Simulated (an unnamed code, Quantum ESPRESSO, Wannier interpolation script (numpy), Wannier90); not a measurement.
# Spin Hall response of honeycomb sheet of HgSe

How well does honeycomb sheet of HgSe turn a charge current into a spin current?

Calculated with the unnamed code; PBE, plane waves, spinors with spin–orbit coupling; Wannier interpolation.

This is a report of a sequence of runs, with most program output left out.

## Step 1: The structure

The cell holds 2 atoms: 1 Hg and 1 Se. Cell: a = 4.239 Å, b = 4.239 Å, c = 13.600 Å, α = 90.0°, β = 90.0°, γ = 120.0°. own sheet built from covalent radii, 13 A of vacuum; start for a relaxation. Vacuum lies along c.

 

## Step 2: Coarse relaxation

The built sheet is only a guess, so atoms and in-plane cell are relaxed first, cheaply: no spin–orbit coupling and a coarse mesh. The height of the cell is held.

input.yaml reads:

```yaml
crystal:
  lattice:
    - [4.239245, 0.0, 0.0]
    - [-2.119623, 3.671294, 0.0]
    - [0.0, 0.0, 13.6]
  atoms:
    - { symbol: Hg, position: [0.33333333, 0.66666667, 0.52205882] }
    - { symbol: Se, position: [0.66666667, 0.33333333, 0.47794118] }
kpoints:
  mp_grid: { grid: [5, 5, 1] }
scf:
  occupations: { method: fermi_dirac, width: 0.05 }
  max_iter: 100
hamiltonian:
  xc: pbe
relax:
  adjacent_minimum: "off"
  f_tol: 0.05
  max_steps: 40
  cell: { fix: [c, alpha, beta] }
```

The run is started by

```sh
> dft run input.yaml --threads 4 --pin off --max-ram 10240MiB --backend cpu --events-out ev --progress --plain --runs-dir out
```

Run time: 3.2 s. Hardware: 4 threads of Arm Neoverse V2, shared host; peak memory 0.46 GiB.

The steps of the relaxation:

```tsv
step	energy less that of the first step (eV)	largest force component (eV/Å)	pressure (GPa)	volume (Å³)
1	0.0000	0.1738	1.51	211.66
2	-0.1204	0.0654	0.17	228.63
3	-0.1306	0.0337	0.01	234.07
4	-0.1319	0.0046	-0.02	235.91
5*	-0.1328	0.0047	-0.03	235.91
```

Relaxation steps marked * repeat the geometry before them on a plane-wave basis chosen anew for their cell, so energy and pressure can jump there.

The run keeps the 6 symmetry operations that it works with, so distortions that break them were not tested.

```tsv
cell as run	before	after	change
a (Å)	4.239	4.475	+5.6 %
b (Å)	4.239	4.475	+5.6 %
```

The atoms that moved most (Å, along periodic axes as changes of fractional coordinates times the final cell, across vacuum about the mean position):

```tsv
atom	dx	dy	dz	length
Hg1	0.000	0.000	-0.130	0.130
Se2	0.000	0.000	0.130	0.130
```

The relaxed structure:

```cif
data_structure
_symmetry_space_group_name_H-M 'P 1'
_symmetry_Int_Tables_number 1
_cell_length_a 4.4754
_cell_length_b 4.4754
_cell_length_c 13.6000
_cell_angle_alpha 90.000
_cell_angle_beta 90.000
_cell_angle_gamma 120.000
_cell_volume 235.91
loop_
_atom_site_label
_atom_site_type_symbol
_atom_site_fract_x
_atom_site_fract_y
_atom_site_fract_z
_atom_site_occupancy
Hg1 Hg 0.33333 0.66667 0.51247 1
Se2 Se 0.66667 0.33333 0.48753 1
```

## Step 3: Relaxation

A finer mesh and a tighter force limit carry the relaxation on; a new start also renews the basis for the changed cell.

input.yaml reads:

```yaml
crystal:
  lattice:
    - [4.4754494771, 3.048e-07, 0.0]
    - [-2.2377250025, 3.8758527881, 0.0]
    - [0.0, 0.0, 13.6]
  atoms:
    - { symbol: Hg, position: [0.3333333333, 0.6666666667, 0.5124732563] }
    - { symbol: Se, position: [0.6666666667, 0.3333333333, 0.4875267437] }
kpoints:
  mp_grid: { grid: [6, 6, 1] }
scf:
  occupations: { method: fermi_dirac, width: 0.05 }
  max_iter: 100
hamiltonian:
  xc: pbe
relax:
  adjacent_minimum: "off"
  f_tol: 0.01
  max_steps: 60
  cell: { fix: [c, alpha, beta] }
```

Wall time 2.2 s (4 threads); peak memory 0.47 GiB; 7.9 s of CPU time.

Relaxation path:

```tsv
step	energy less that of the first step (eV)	largest force component (eV/Å)	pressure (GPa)	volume (Å³)
1	0.0000	0.0040	-0.05	235.91
2	-0.0003	0.0057	-0.01	235.14
3*	-0.0003	0.0057	-0.01	235.14
```

Relaxation steps marked * repeat the geometry before them on a plane-wave basis chosen anew for their cell, so energy and pressure can jump there.

The run keeps the 6 symmetry operations that it works with, so distortions that break them were not tested.

```tsv
cell as run	before	after	change
a (Å)	4.475	4.468	-0.2 %
b (Å)	4.475	4.468	-0.2 %
```

The relaxed structure:

```
Hg Se
1.0
     4.46816    0.00000    0.00000
    -2.23408    3.86954    0.00000
     0.00000    0.00000   13.60000
Hg Se
1 1
Direct
  0.33333 0.66667 0.51275
  0.66667 0.33333 0.48725
```

The relaxations use PAW potentials, the runs below norm-conserving ones.

## Step 4: Self-consistent run

Without spin–orbit coupling the spin Hall conductivity of a non-magnetic crystal vanishes, so the run uses two-component states. It also sets the energy scale for the windows of the Wannier step. A path through the zone is solved too, as a test for the model.

input.yaml reads:

```yaml
crystal:
  lattice:
    - [4.4681599443, 3.043e-07, 0.0]
    - [-2.2340802357, 3.8695398678, 0.0]
    - [0.0, 0.0, 13.6]
  atoms:
    - { symbol: Hg, position: [0.3333333333, 0.6666666667, 0.5127456437] }
    - { symbol: Se, position: [0.6666666667, 0.3333333333, 0.4872543563] }
kpoints:
  mp_grid: { grid: [6, 6, 1] }
  band_path:
    path:
      - [0.0, 0.0, 0.0]
      - [0.5, 0.0, 0.0]
      - [0.3333333333, 0.3333333333, 0.0]
      - [0.0, 0.0, 0.0]
    npoints: 15
scf:
  occupations: { method: fermi_dirac, width: 0.05 }
  n_extra_bands: 4
  max_iter: 120
hamiltonian:
  xc: pbe
  pseudopotentials: { kind: nc_fr }
magnetization:
  noncollinear: true
  spin_orbit: true
basis:
  ecutwfc: 940.0
output:
  write_bands: true
  eigenvalues: true
checkpoint:
  write: ck
```

Run time: 46 s. Hardware: 4 threads; peak memory 2.3 GiB.

Read from the output:

| Quantity | Value |
| --- | --- |
| Fermi energy | -2.171 eV |
| gap, the smaller of mesh and path | 0.082 eV |

The run, held to time reversal, converged; its Fermi energy lies at -2.17 eV on this program's zero.

The cutoff lies under the one recommended for these potentials, to save time; total energies need not be converged at it.

## Step 5: Topological invariants

The run restarts from the converged density, follows the filled states over planes of the zone, and reads parities where the symmetry of the state allows it.

input.yaml, the sections that differ from step 4:

```yaml
kpoints:
  mp_grid: { grid: [6, 6, 1] }
checkpoint:
  read: ck
output:
  topological_invariants: true
# crystal, scf, hamiltonian, magnetization, basis: as in step 4
```

Run time: 38 s. Hardware: 4 threads; peak memory 2.1 GiB; 2.4 min of CPU time.

Planes of the zone:

```tsv
normal	place	result
b3	centre	ν = 1
```

The Z₂ index is 1: the filled bands are those of a quantum spin Hall system, with protected edge states across the direct gap.

## Step 6: The Wannier set

Hall sums need up to millions of k-points, far too many to solve directly. Wannier functions carry the Hamiltonian from a coarse mesh to any point. States in the frozen window are kept exactly on the mesh, and the wide outer window gives the s and p orbitals states to project on.

Trial orbitals: Hg 6s, Hg 5d, Se 4s and Se 4p (20 spinor functions). The windows are counted from -2.15 eV, midway between the highest filled and the lowest empty state of the run before: outer to 10.0 eV above it, frozen to -0.3 eV.

input.yaml: that of step 5 with these lines changed.

```diff
@@ -24,3 +24,12 @@
   read: ck
+  post_process_only: true
 output:
-  topological_invariants: true
+  wannier:
+    kmesh: [4, 4, 1]
+    projections:
+      - { species: Hg, l: s, shell: 6 }
+      - { species: Hg, l: d, shell: 5 }
+      - { species: Se, l: s, shell: 4 }
+      - { species: Se, l: p, shell: 4 }
+    seedname: w
+    disentanglement: { window: [-14.79, 7.85], frozen_window: [-14.79, -2.46] }
```

Run time: 72 s. Hardware: 4 threads; peak memory 2.2 GiB.

The run warns that some states missed the solver's threshold; the test on the path below shows whether that reached the model.

The run wrote the overlaps, projections and energies for the next step.

## Step 7: Interpolation on dense meshes

The spin Berry curvature peaks sharply where spin–orbit coupling splits states near the Fermi energy, so the sum is repeated on finer meshes, and a temperature smooths the occupation step.

A script picks the subspace from the projections, lowers the spread by a short descent, and takes spin and orbital operators from the orthonormalised projections. Pairs of states closer than 0.02 eV are damped in the spin and orbital sums (the key broadening serves the optics alone). Meshes are rounded to multiples of the Wannier mesh, and the results are averaged over the point group, which imposes its zeros and equalities. The tops of the windows are set anew from the energies on the Wannier mesh. The cell holds 13.6 Å along the normal, vacuum included. Logs give S/cm of that cell; tables and results give the sheet's conductance, and components with a current or field along the normal have no meaning.

berry.in reads:

```
seed = w
model = projections
fermi_energy = -2.14937
temperature = 100
threads = 4
meshes = 44 44 1  92 92 1  136 136 1
reduce_mesh = true
outer_window = -14.79 7.63
frozen_window = -14.79 -2.21
subspace_iterations = 15
spread_steps = 150
start = atomic
broadening = 0.2
plane = -0.5 -0.5 -0.0  1 0 0  0 1 0
plane_points = 61
bands_file = bands.tsv
path = 0 0 0  0.5 0 -0  0.33333333 0.33333333 0  0 0 0
check_window = 0.34
```

The run is started by

```sh
> python berry.py berry.in
```

Run time: 3.3 s. Hardware: 4 threads; peak memory 0.1 GiB.

The frozen window ends too close to the Fermi energy, so its sums are not taken as properties.

Numbers from this step:

```
least singular value of the projections            : 0.5997
miss along the path near the Fermi energy, r.m.s.  : 0.03081 eV
miss along the path near the Fermi energy, largest : 0.05994 eV
```

## Step 8: Results

| Quantity | Value |
| --- | --- |
| Hall conductivities | none obtained |

In words: No Hall value is taken from this chain: the model missed its limits, as told above.

[Logs and program files are shortened in this print: banners, set-up blocks, solver, clock and traceback lines can be left out without a mark of their own.]

[Logs are printed without paths, hosts, clocks, repeated set-up lines and the standing remarks that a program may print on its own settings, such as how far it seeks lower states.]

[Hosts, paths, dates, database ids (printed as entryN), source tags and the programs' standing remarks are cut or masked in the printed files.]

[Where a cell is said to come from a database of computed structures, the database is the Materials Project.]

[Lattice constants of own cells that a recipe calls measured were typed without a cited source.]

[This study's Quantum ESPRESSO runs used version 7.5.]
